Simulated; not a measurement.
# Mg(0001) + 1 layer Sc(0001) / 5.0 Å vacuum / Mg(0001): current against voltage

Wanted: I(V), the biased transmission and the potential profile of Mg(0001) + 1 layer Sc(0001) / 5.0 Å vacuum / Mg(0001).

Calculated with an electronic-structure code; plane-wave DFT, PBE, PAW files; density and current solved under bias between two reservoirs (Landauer), atoms on ideal sites; PAW set soft_1.

**1. The starting structure**

The cell holds 21 atoms: 20 Mg and 1 Sc. Cell: a = 3.209 Å, b = 3.209 Å, c = 68.596 Å, α = 90.0°, β = 90.0°, γ = 120.0°. It derives from Mg and Sc. Regions: left lead, 11 atoms (10 Mg and 1 Sc); right lead, 10 atoms (10 Mg). Vacuum lies along c.

**2. The bias sweep**

The density is solved on a 7×7 mesh with one point along the slab's normal, since vacuum closes the cell; the transmission takes a finer 20×20 mesh, because tunnelling weighs small parts of the zone. The current is taken at 300 K, and the energy step of 0.036 eV resolves that Fermi function; the density is filled with the wider smearing of 0.1 eV, which the coarser mesh needs. The outer part of each lead acts as a reservoir. Both signs of the bias are run because the two electrodes differ.

input.yaml reads:

```yaml
crystal:
  lattice:
    - [3.20927, 0.0, 0.0]
    - [-1.604635, 2.7793093476, 0.0]
    - [0.0, 0.0, 68.5955082103]
  atoms:
    - { symbol: Mg, position: [0.3333333333, 0.6666666667, 0.1020474982] }
    - { symbol: Mg, position: [0.6666666667, 0.3333333333, 0.1400261511] }
    - { symbol: Mg, position: [0.3333333333, 0.6666666667, 0.1780048041] }
    - { symbol: Mg, position: [0.6666666667, 0.3333333333, 0.215983457] }
    - { symbol: Mg, position: [0.3333333333, 0.6666666667, 0.25396211] }
    - { symbol: Mg, position: [0.6666666667, 0.3333333333, 0.2919407629] }
    - { symbol: Mg, position: [0.3333333333, 0.6666666667, 0.3299194159] }
    - { symbol: Mg, position: [0.6666666667, 0.3333333333, 0.3678980688] }
    - { symbol: Mg, position: [0.3333333333, 0.6666666667, 0.4058767218] }
    - { symbol: Mg, position: [0.6666666667, 0.3333333333, 0.4438553747] }
    - { symbol: Sc, position: [0.3333333333, 0.6666666667, 0.4832535552] }
    - { symbol: Mg, position: [0.3333333333, 0.6666666667, 0.5561446253] }
    - { symbol: Mg, position: [0.6666666667, 0.3333333333, 0.5941232782] }
    - { symbol: Mg, position: [0.3333333333, 0.6666666667, 0.6321019312] }
    - { symbol: Mg, position: [0.6666666667, 0.3333333333, 0.6700805841] }
    - { symbol: Mg, position: [0.3333333333, 0.6666666667, 0.7080592371] }
    - { symbol: Mg, position: [0.6666666667, 0.3333333333, 0.74603789] }
    - { symbol: Mg, position: [0.3333333333, 0.6666666667, 0.784016543] }
    - { symbol: Mg, position: [0.6666666667, 0.3333333333, 0.8219951959] }
    - { symbol: Mg, position: [0.3333333333, 0.6666666667, 0.8599738489] }
    - { symbol: Mg, position: [0.6666666667, 0.3333333333, 0.8979525018] }
kpoints:
  mp_grid: { grid: [7, 7, 1] }
hamiltonian:
  xc: pbe
  pseudopotentials: { kind: paw, paw: { folder: soft_1 } }
scf:
  occupations: { method: fermi_dirac, width: 0.1 }
  max_iter: 80
output:
  current_voltage:
    leads: [[4, 6], [15, 17]]
    bias: [0.5, -0.5, 1.0, -1.0]
    kmesh: [20, 20]
    de: 0.036
    electrode_ends: [10, 11]
  write_potential: true
  write_density: true
  volumetric_format: npy
  elf: true
```

Command:

```
dft run input.yaml --threads 4 --pin off --max-ram 15360MiB --backend cpu --events-out ev --progress --plain --runs-dir out
```

Numbers of over 12 decimals in the logs are rounded to 6 here.

The log of the run:

```text
Engine: dft, aarch64-unknown-linux-gnu
Pseudopotentials: kind: paw
Pseudopotential: Mg, paw, valence charge 10, recommended cutoff 420 eV (normal), soft_1/Mg.paw
Pseudopotential: Sc, paw, valence charge 11, recommended cutoff 420 eV (normal), soft_1/Sc.paw
Functional definition: PBE
  parameter kappa = 0.804
  parameter beta = 0.066725
  exchange = pbe_x(kappa = kappa, mu = beta*pi^2/3)
  correlation = pbe_c(beta = beta)
Crystal: 21 atoms, lattice volume = 611.841 Å³
Basis set: ecut = 420 eV, 12157 PW (Γ)
Bands: 127, of which v1, the nominal top of the filled ones, is band 106 counted from 1 (105 counted from 0)
Symmetry: 6 space group operations
Space group: P3m1 (ITA 156), of the structure as read, at distance tolerance 8.5e-5 Å
k-points: 8 of 49 (time reversal used)
Non-local potential: Mg, projectors of the file, l = 0: 3, l = 1: 2, l = 2: 1
Non-local potential: Sc, projectors of the file, l = 0: 3, l = 1: 2, l = 2: 3, l = 3: 1
PAW form: soft (Blöchl's): semilocal exchange-correlation on the pseudo side does not see the compensation charge
PAW one-centre angular grid: Mg, 110 points (default); XC on 64 Gauss nodes
PAW one-centre angular grid: Sc, 590 points (default); XC on 64 Gauss nodes
Initial wavefunctions: pseudopotential atomic-orbital guess
Functional: x = pbe(κ = 0.804, μ = 0.219515), c = pbe(β = 0.066725)
SCF iter   1: F=—  HF=-40612.799956 eV  |F-HF|=—  |Δ(HF+E_count)|=         —  Δρ=3.13e-2  dr2=3.91e2  ethr=3.10e-3  ⟨swp⟩=10.0  Hψ=4550  notcnv=0  defer=9
preconditioner: auto → LDOS  [metal: Δε(μ)=0.016 eV  Ē_g=4.540 eV  σ=0.100 eV  W_gap=0.04  n_scr=90 (ndim 8)  ℏωp=9.8 eV  f_vac=0.166  D(μ)=9.84/eV (n_scr^D=36)  β→1.0]
SCF iter   2: F=—  HF=-40610.596884 eV  |F-HF|=—  |Δ(HF+E_count)|=    2.20e0  Δρ=9.72e-3  dr2=5.94e0  ethr=3.10e-3  ⟨swp⟩=2.8  Hψ=1560  notcnv=0  defer=12
SCF iter   3: F=—  HF=-40610.609992 eV  |F-HF|=—  |Δ(HF+E_count)|=   1.31e-2  Δρ=2.91e-3  dr2=1.64e-1  ethr=2.81e-3  ⟨swp⟩=2.1  Hψ=1479  notcnv=0  defer=12
SCF iter   4: F=—  HF=-40610.591189 eV  |F-HF|=—  |Δ(HF+E_count)|=   1.88e-2  Δρ=7.10e-4  dr2=2.50e-2  ethr=7.77e-5  ⟨swp⟩=2.0  Hψ=1856  notcnv=0  defer=12
SCF iter   5: F=—  HF=-40610.592298 eV  |F-HF|=—  |Δ(HF+E_count)|=   1.11e-3  Δρ=2.28e-4  dr2=1.59e-3  ethr=1.18e-5  ⟨swp⟩=2.0  Hψ=1173  notcnv=0  defer=12
SCF iter   6: F=—  HF=-40610.592287 eV  |F-HF|=—  |Δ(HF+E_count)|=   1.18e-5  Δρ=9.75e-5  dr2=2.76e-4  ethr=7.52e-7  ⟨swp⟩=2.0  Hψ=1183  notcnv=0  defer=12
SCF iter   7: F=—  HF=-40610.592290 eV  |F-HF|=—  |Δ(HF+E_count)|=   3.68e-6  Δρ=2.40e-5  dr2=1.35e-5  ethr=1.31e-7  ⟨swp⟩=2.0  Hψ=1207  notcnv=0  defer=12
SCF iter   8: F=—  HF=-40610.592180 eV  |F-HF|=—  |Δ(HF+E_count)|=   1.11e-4  Δρ=8.28e-6  dr2=3.26e-6  ethr=6.38e-9  ⟨swp⟩=2.1  Hψ=1261  notcnv=0  defer=12
SCF iter   9: F=—  HF=-40610.592180 eV  |F-HF|=—  |Δ(HF+E_count)|=   1.12e-7  Δρ=1.79e-6  dr2=3.68e-7  ethr=1.54e-9  ⟨swp⟩=2.0  Hψ=1211  notcnv=0  defer=12
SCF iter  10: F=-40610.592180 eV  HF=-40610.592180 eV  |F-HF|=4.81e-9  |Δ(HF+E_count)|=   8.32e-9  Δρ=6.02e-7  dr2=6.18e-9  ethr=4.74e-11  ⟨swp⟩=12.6  Hψ=3212  notcnv=0
SCF 1 converged in 10 iterations: F = -40610.592180 eV  dr2 = 6.18e-9
  greatest PAW one-centre occupation: 1.000 electrons in one spin orbital (limit 2), on the Mg atom at site 9 (counted from 0), in its partial waves of l = 0
bias +0 V, iteration  1: dr2 2.93e-2 eV, mean Fermi level 3.9203 eV
bias +0 V, iteration  2: dr2 5.60e-4 eV, mean Fermi level 3.9243 eV
bias +0 V, iteration  3: dr2 1.78e-4 eV, mean Fermi level 3.9244 eV
bias +0 V, iteration  4: dr2 4.95e-6 eV, mean Fermi level 3.9248 eV
bias +0 V, iteration  5: dr2 3.63e-7 eV, mean Fermi level 3.9250 eV
bias +0 V, iteration  6: dr2 1.20e-8 eV, mean Fermi level 3.9250 eV
bias +0.5 V, iteration  1: dr2 7.06e1 eV, mean Fermi level 3.8642 eV
bias +0.5 V, iteration  2: dr2 4.60e0 eV, mean Fermi level 3.9162 eV
bias +0.5 V, iteration  3: dr2 7.49e-2 eV, mean Fermi level 3.9194 eV
bias +0.5 V, iteration  4: dr2 4.95e-3 eV, mean Fermi level 3.9202 eV
bias +0.5 V, iteration  5: dr2 1.90e-3 eV, mean Fermi level 3.9205 eV
bias +0.5 V, iteration  6: dr2 1.84e-4 eV, mean Fermi level 3.9204 eV
bias +0.5 V, iteration  7: dr2 1.03e-6 eV, mean Fermi level 3.9204 eV
bias +0.5 V, iteration  8: dr2 1.94e-7 eV, mean Fermi level 3.9204 eV
bias +0.5 V, iteration  9: dr2 2.94e-8 eV, mean Fermi level 3.9204 eV
bias -0.5 V, iteration  1: dr2 3.19e0 eV, mean Fermi level 3.9045 eV
bias -0.5 V, iteration  2: dr2 1.98e-1 eV, mean Fermi level 3.9214 eV
bias -0.5 V, iteration  3: dr2 7.08e-3 eV, mean Fermi level 3.9237 eV
bias -0.5 V, iteration  4: dr2 2.49e-4 eV, mean Fermi level 3.9238 eV
bias -0.5 V, iteration  5: dr2 2.06e-5 eV, mean Fermi level 3.9239 eV
bias -0.5 V, iteration  6: dr2 2.50e-6 eV, mean Fermi level 3.9238 eV
bias -0.5 V, iteration  7: dr2 2.30e-7 eV, mean Fermi level 3.9238 eV
bias -0.5 V, iteration  8: dr2 2.19e-8 eV, mean Fermi level 3.9238 eV
bias +1 V, iteration  1: dr2 1.64e1 eV, mean Fermi level 3.8670 eV
bias +1 V, iteration  2: dr2 1.36e0 eV, mean Fermi level 3.9070 eV
bias +1 V, iteration  3: dr2 4.52e-2 eV, mean Fermi level 3.9116 eV
bias +1 V, iteration  4: dr2 1.09e-2 eV, mean Fermi level 3.9107 eV
bias +1 V, iteration  5: dr2 1.20e-3 eV, mean Fermi level 3.9109 eV
bias +1 V, iteration  6: dr2 6.60e-5 eV, mean Fermi level 3.9111 eV
bias +1 V, iteration  7: dr2 1.62e-5 eV, mean Fermi level 3.9111 eV
bias +1 V, iteration  8: dr2 1.50e-6 eV, mean Fermi level 3.9111 eV
bias +1 V, iteration  9: dr2 1.12e-7 eV, mean Fermi level 3.9111 eV
bias +1 V, iteration 10: dr2 3.86e-8 eV, mean Fermi level 3.9111 eV
bias -1 V, iteration  1: dr2 1.14e1 eV, mean Fermi level 3.8895 eV
bias -1 V, iteration  2: dr2 3.29e0 eV, mean Fermi level 3.9060 eV
bias -1 V, iteration  3: dr2 3.27e-2 eV, mean Fermi level 3.9249 eV
bias -1 V, iteration  4: dr2 6.28e-3 eV, mean Fermi level 3.9213 eV
bias -1 V, iteration  5: dr2 5.04e-4 eV, mean Fermi level 3.9214 eV
bias -1 V, iteration  6: dr2 5.65e-5 eV, mean Fermi level 3.9216 eV
bias -1 V, iteration  7: dr2 1.06e-5 eV, mean Fermi level 3.9215 eV
bias -1 V, iteration  8: dr2 2.63e-7 eV, mean Fermi level 3.9215 eV
bias -1 V, iteration  9: dr2 1.47e-8 eV, mean Fermi level 3.9215 eV
transmission: 194 of 1936 steps passed
transmission: 388 of 1936 steps passed
[...]
transmission: 1936 of 1936 steps passed
WARN: The output density's exchange-correlation potential varies sharply where the density is thin. Do not read a vacuum level from v_tot or v_xc, or from such a field of the output density. On a cell that repeats whose density bears no net charge and no dipole along the vacuum's axis use v_es (v_loc + v_h of the components); under efield.dipole_correction with no amplitude use v_es + v_field, which holds any externa [...]
SCF converged after 10 iterations
Free energy (F): -40610.592180 eV
Harris-Foulkes:  -40610.592180 eV  (|F-HF|=4.81e-9)
Internal energy: -40610.228952 eV  (E = F + TS)
E sigma→0 (E₀):  -40610.410566 eV
Entropy (-TS):   -0.363228 eV (-17.297 meV/atom)
Fermi energy:    3.919715 eV
--- Per-component energies (eV) ---
  E_band       = -7744.213276
  E_kinetic    = 1584.051225
  E_local      = -157037.609537  (includes V_loc(G=0)·N_el)
  E_nonlocal   = 4055.022878
  E_hartree    = 72741.533712
  E_xc         = -599.712184
  E_vxc        = -768.105128  (∫ρ·V_xc dr)
  E_paw        = -7019.889462  (= ΣΔE_a)
  E_vpaw       = -1060.651662  (= ΣTr[D̂ρ^β])
  E_aug_tail   = -0.002886  (compensation charges beyond the density's cutoff)
  E_ewald      = 45666.377302
  E_smearing   = -0.363228  (= −TS)
  E_closure    = -0.000000  (closes the sum)
  Σ components = -40610.592180   (vs F -40610.592180, Δ=0.00e0)
--- Band table (eV; the first three rows and the last of 8) ---
  k-point 0: bands = [... 102 lower, 1.0955, 1.7719, 1.9344, 2.4463, 2.5915, 3.5059, 3.6562, 4.1736, ... 17 higher]
  k-point 1: bands = [... 102 lower, 1.4903, 2.1467, 2.3129, 2.7992, 2.9473, 3.8352, 4.0057, 4.4252, ... 17 higher]
  k-point 2: bands = [... 102 lower, 2.5989, 3.1808, 3.3644, 3.7788, 3.9679, 4.3568, 4.6084, 4.9919, ... 17 higher]
  k-point 7: bands = [... 102 lower, 4.1796, 4.2425, 4.2638, 4.2717, 4.2855, 4.2877, 4.3143, 4.4077, ... 17 higher]
--- Current–voltage curve ---
  leads      : [4, 6] from 7.00 to 30.45 and [15, 17] from 38.15 to 61.60 Å, reservoirs outside 21.92 and 46.68
  electrodes : end at 33.15 and 38.15 Å
  density    : 174 bands, filled at a thermal energy of 1.000e-1 eV; current at 300 K
  bias (V)   current (A)   every other point   every other energy   edges, levels   drop (V)   electrons moved   misfit (meV)   iterations
        +0      0.0000e0            0.0000e0             0.0000e0        0.0000e0     +0.000            0.00e0           61.2   6
      +0.5     4.7461e-6           5.0719e-6            4.7465e-6       1.5981e-9     +0.448           8.95e-3           47.4   9
      -0.5    -4.3403e-6          -4.2343e-6           -4.3384e-6       4.8114e-9     -0.439          -2.25e-3           71.4   8
        +1     1.1028e-5           1.0862e-5            1.1028e-5      6.7898e-10     +0.870           1.91e-2           58.7   10
        -1    -9.5820e-6          -9.4237e-6           -9.5922e-6       1.8691e-9     -0.880          -2.95e-4           71.2   9
  At 0 V the conductance is 1.0541e-5 S, 1.1817e14 S/m².
```

The job ended after 13 min (4 threads of Arm Neoverse V1, shared host; peak memory 2.6 GiB; 39 min of CPU time).

Reading the cycles: dr2 is the Hartree energy of the density residual (eV), the measure of convergence; HF is the Harris–Foulkes estimate of the energy, which meets the free energy F at convergence.

This step gave:

* free energy: -40610.5922 eV
* energy at zero smearing: -40610.4106 eV
* Fermi energy: 3.920 eV
* conductance at 0 V: 1.18e14 S/m²
* conductance at 0 V per cell: 0.1360 G₀
* current at 0.5 V: 4.75e-6 A
* voltage drop at 0.5 V: 0.4478 V
* current at -0.5 V: -4.34e-6 A
* voltage drop at -0.5 V: -0.4393 V
* current at 1 V: 1.10e-5 A
* voltage drop at 1 V: 0.8703 V
* current at -1 V: -9.58e-6 A
* voltage drop at -1 V: -0.8800 V
* cell area: 8.920 Å²
* I/V at the lowest positive bias, per cell: 0.1225 G₀

Cell area 8.920 Å². The current through one cell, I by bias:

| bias (V) | current through one cell, I (μA) |
| --- | --- |
| -1.000 | -9.58 |
| -0.500 | -4.34 |
| 0.000 | 0 |
| 0.500 | 4.75 |
| 1.000 | 11.0 |

Curves for up to five of the biases; the window between the two Fermi levels is ±V/2. Table of transmission per spin, zone mean by energy, zero at the mean Fermi level; read off at these points:

| energy (eV) | 0 V | 0.5 V | -0.5 V | 1 V | -1 V |
| --- | --- | --- | --- | --- | --- |
| -0.792 | - | - | - | 0.0844 | 0.0761 |
| -0.720 | - | - | - | 0.0962 | 0.0781 |
| -0.648 | - | - | - | 0.105 | 0.0835 |
| -0.540 | - | 0.124 | 0.103 | 0.111 | 0.0787 |
| -0.468 | - | 0.129 | 0.112 | 0.114 | 0.0873 |
| -0.396 | - | 0.134 | 0.130 | 0.110 | 0.0860 |
| -0.324 | - | 0.121 | 0.107 | 0.122 | 0.0832 |
| -0.252 | 0.148 | 0.121 | 0.109 | 0.130 | 0.0763 |
| -0.216 | 0.152 | 0.119 | 0.0852 | 0.138 | 0.0766 |
| -0.144 | 0.137 | 0.128 | 0.0855 | 0.140 | 0.0747 |
| -0.072 | 0.127 | 0.121 | 0.0930 | 0.132 | 0.0758 |
| 0.000 | 0.132 | 0.111 | 0.0968 | 0.139 | 0.0881 |
| 0.072 | 0.165 | 0.115 | 0.112 | 0.118 | 0.107 |
| 0.144 | 0.177 | 0.124 | 0.122 | 0.124 | 0.113 |
| 0.252 | 0.224 | 0.150 | 0.183 | 0.157 | 0.215 |
| 0.324 | - | 0.172 | 0.206 | 0.147 | 0.194 |
| 0.396 | - | 0.216 | 0.253 | 0.173 | 0.193 |
| 0.468 | - | 0.259 | 0.260 | 0.214 | 0.218 |
| 0.540 | - | 0.326 | 0.244 | 0.272 | 0.254 |
| 0.648 | - | - | - | 0.266 | 0.179 |
| 0.720 | - | - | - | 0.323 | 0.165 |
| 0.792 | - | - | - | 0.332 | 0.130 |

The open channels of the leads at 0 V, zone mean by energy, zero at the Fermi level:

| energy (eV) | channels left | channels right |
| --- | --- | --- |
| -0.288 | 0.797 | 0.797 |
| -0.252 | 0.782 | 0.752 |
| -0.216 | 0.843 | 0.782 |
| -0.180 | 0.917 | 0.858 |
| -0.144 | 0.873 | 0.917 |
| -0.108 | 0.858 | 0.873 |
| -0.072 | 0.932 | 0.932 |
| -0.036 | 0.963 | 0.963 |
| 0.000 | 0.963 | 0.932 |
| 0.036 | 0.963 | 0.963 |
| 0.072 | 1.02 | 0.993 |
| 0.108 | 1.02 | 1.02 |
| 0.144 | 0.917 | 0.993 |
| 0.180 | 1.02 | 0.902 |
| 0.216 | 1.02 | 1.05 |
| 0.252 | 1.04 | 1.02 |
| 0.288 | 1.01 | 1.01 |

Hartree potential energy less that at 0 V, planar mean against z:

| z (Å) | 0.5 V (eV) | -0.5 V (eV) | 1 V (eV) | -1 V (eV) |
| --- | --- | --- | --- | --- |
| 0.0 | -0.00509 | -0.00959 | -0.0128 | -0.0217 |
| 2.5 | 0.121 | -0.134 | 0.236 | -0.266 |
| 5.0 | 0.235 | -0.247 | 0.463 | -0.492 |
| 7.5 | 0.248 | -0.258 | 0.492 | -0.514 |
| 10.0 | 0.247 | -0.255 | 0.489 | -0.506 |
| 12.5 | 0.243 | -0.252 | 0.478 | -0.500 |
| 15.0 | 0.239 | -0.247 | 0.468 | -0.490 |
| 17.5 | 0.234 | -0.242 | 0.456 | -0.478 |
| 20.0 | 0.223 | -0.224 | 0.434 | -0.446 |
| 22.5 | 0.218 | -0.215 | 0.424 | -0.429 |
| 25.0 | 0.215 | -0.213 | 0.415 | -0.429 |
| 27.5 | 0.204 | -0.199 | 0.394 | -0.403 |
| 30.0 | 0.207 | -0.207 | 0.400 | -0.416 |
| 32.5 | 0.169 | -0.142 | 0.354 | -0.304 |
| 35.0 | 0.0569 | 0.144 | 0.191 | 0.364 |
| 37.5 | -0.221 | 0.198 | -0.436 | 0.395 |
| 40.0 | -0.216 | 0.204 | -0.422 | 0.409 |
| 42.5 | -0.223 | 0.212 | -0.437 | 0.427 |
| 45.0 | -0.223 | 0.214 | -0.434 | 0.431 |
| 47.5 | -0.230 | 0.225 | -0.450 | 0.450 |
| 50.0 | -0.232 | 0.223 | -0.456 | 0.446 |
| 52.5 | -0.245 | 0.234 | -0.489 | 0.465 |
| 55.0 | -0.250 | 0.238 | -0.502 | 0.471 |
| 57.5 | -0.254 | 0.245 | -0.512 | 0.485 |
| 60.0 | -0.259 | 0.249 | -0.521 | 0.492 |
| 62.5 | -0.259 | 0.249 | -0.525 | 0.489 |
| 65.0 | -0.185 | 0.169 | -0.370 | 0.329 |
| 67.5 | -0.0600 | 0.0449 | -0.122 | 0.0856 |

Valence density in the ca plane at fractional y = 0.667, with atoms of Mg and Sc within 0.2 Å of it. It is the smooth field of the valence electrons, not physical close to the nuclei.

Values in e/Å³, 5 rows by 16 columns, each cell a mean:
```
 0  0  0  0  0  0  0  0  0  0  0  0  0  0  0  0
 0  0  0  0  0  0  0  0  0  0  0  0  0  0  0  0
 0  0  0  1  5  0  0  0  0  4  1  0  0  0  6  0
 0  0  0  2 11  0  0  0  1  6  1  0  0  0 12  0
 0  0  0  0  0  0  0  0  0  1  0  0  0  0  0  0
```
Columns run along c (16.0 Å, from fractional 0.35 to 0.58 of the cell), rows up along a (3.2 Å). Atoms in or near the plane, at fractional coordinates: Mg at (0.41, 0.33), Sc at (0.48, 0.33), Mg at (0.56, 0.33).

ELF in the ca plane at fractional y = 0.667, with atoms of Mg and Sc within 0.2 Å of it. It is the smooth field of the valence electrons, not physical close to the nuclei.

Values, 5 rows by 16 columns, each cell a mean:
```
0.46 0.09 0.29 0.52 0.50 0.49 0.12 0.28 0.47 0.25 0.40 0.24 0.19 0.58 0.59 0.50
0.49 0.21 0.39 0.39 0.25 0.49 0.23 0.35 0.31 0.23 0.21 0.19 0.20 0.43 0.27 0.44
0.45 0.59 0.59 0.21 0.24 0.40 0.57 0.47 0.24 0.56 0.24 0.09 0.21 0.18 0.26 0.27
0.43 0.64 0.61 0.22 0.25 0.38 0.62 0.47 0.27 0.45 0.30 0.08 0.21 0.17 0.27 0.25
0.49 0.37 0.49 0.28 0.15 0.46 0.37 0.42 0.23 0.39 0.15 0.15 0.20 0.30 0.15 0.36
```
Columns run along c (16.0 Å, from fractional 0.35 to 0.58 of the cell), rows up along a (3.2 Å). Atoms in or near the plane, at fractional coordinates: Mg at (0.41, 0.33), Sc at (0.48, 0.33), Mg at (0.56, 0.33).

Electrostatic potential energy in the ca plane at fractional y = 0.667, with atoms of Mg and Sc within 0.2 Å of it. With pseudopotentials it is smooth inside the atoms' cores, unlike the true potential.

Values in eV, 5 rows by 16 columns, each cell a mean:
```
  5  -2   2   5   4   5  -1   2   5   3   5   7   7   6   4   5
  4   0   3   3   0   4   1   3   3  -4   2   7   7   4  -1   4
  3   5   5 -11 -37   2   5   5  -6 -39  -8   6   7  -4 -41  -2
  3   5   5 -17 -48   1   5   5  -9 -48 -12   6   7  -8 -54  -5
  4   2   4   0  -9   4   3   4   1 -15  -1   7   7   2 -11   3
```
Columns run along c (16.0 Å, from fractional 0.35 to 0.58 of the cell; values clipped at the 3rd and 97th percentile), rows up along a (3.2 Å). Atoms in or near the plane, at fractional coordinates: Mg at (0.41, 0.33), Sc at (0.48, 0.33), Mg at (0.56, 0.33).

The biased cycles converged, and the potential of a lead differs from one period to the next by at most 71 meV, more than the few hundredths of an eV wanted.

By hand: at 1 V the transmission averages 0.140 per spin between −V/2 and V/2, so I ≈ G0 T V = 7.748×10⁻⁵ S × 0.140 × 1 V = 1.1e-5 A, against 1.1e-5 A from the program's sum.

**3. Slope of the curve**

This step: plane-wave DFT, PBE, PAW files; density and current solved under bias between two reservoirs (Landauer), differences of the sweep; PAW set soft_1.

Table of dI/dV by differences by bias:

| bias (V) | dI/dV by differences (G0 a cell) |
| --- | --- |
| -0.750 | 0.135 |
| -0.250 | 0.112 |
| 0.250 | 0.123 |
| 0.750 | 0.162 |

Rectification, by row:

| \|V\| (V) | I(+V) / \|I(-V)\| |
| --- | --- |
| 0.5 | 1.093 |
| 1 | 1.151 |

**4. Results**

```
conductance at 0 V        : 1.2e14 S/m²
current density at -1 V   : -1.07e14 A/m²
current density at -0.5 V : -4.87e13 A/m²
current density at 0.5 V  : 5.32e13 A/m²
current density at 1 V    : 1.24e14 A/m²
voltage drop at 1 V       : 0.870 V
```

What this shows: The junction passes 1.2e14 A/m² at 1 V and has a conductance of 1.2e14 S/m² at 0 V. With 0.14 G0 per surface cell the junction lies between tunnelling and contact. 87.0 % of the bias falls between the cuts in the two leads at 1 V, the rest at the reservoirs. From 0.5 to 1 V in size, I/V changes by a factor of 1.2 on the positive branch (superlinear) and 1.1 on the negative one (near linear). At ±1 V the current is 1.2 times larger when the lower lead has the higher Fermi level, and the half mesh gives the same sense (1.2). The leads' potential fails to repeat by up to 71 meV, more than the few hundredths of an eV wanted. On every other k-point the current differs by up to 6.9 % (at 0.5 V), a sign, though no proof, that the mesh serves. Sc(0001) is compressed by 3.0 % in plane to fit Mg(0001).

[Logs are printed without paths, hosts, clocks, repeated set-up lines and the standing remarks that a program may print on its own settings, such as how far it seeks lower states.]

[Hosts, paths, dates, database ids (printed as entryN), source tags and the programs' standing remarks are cut or masked in the printed files.]
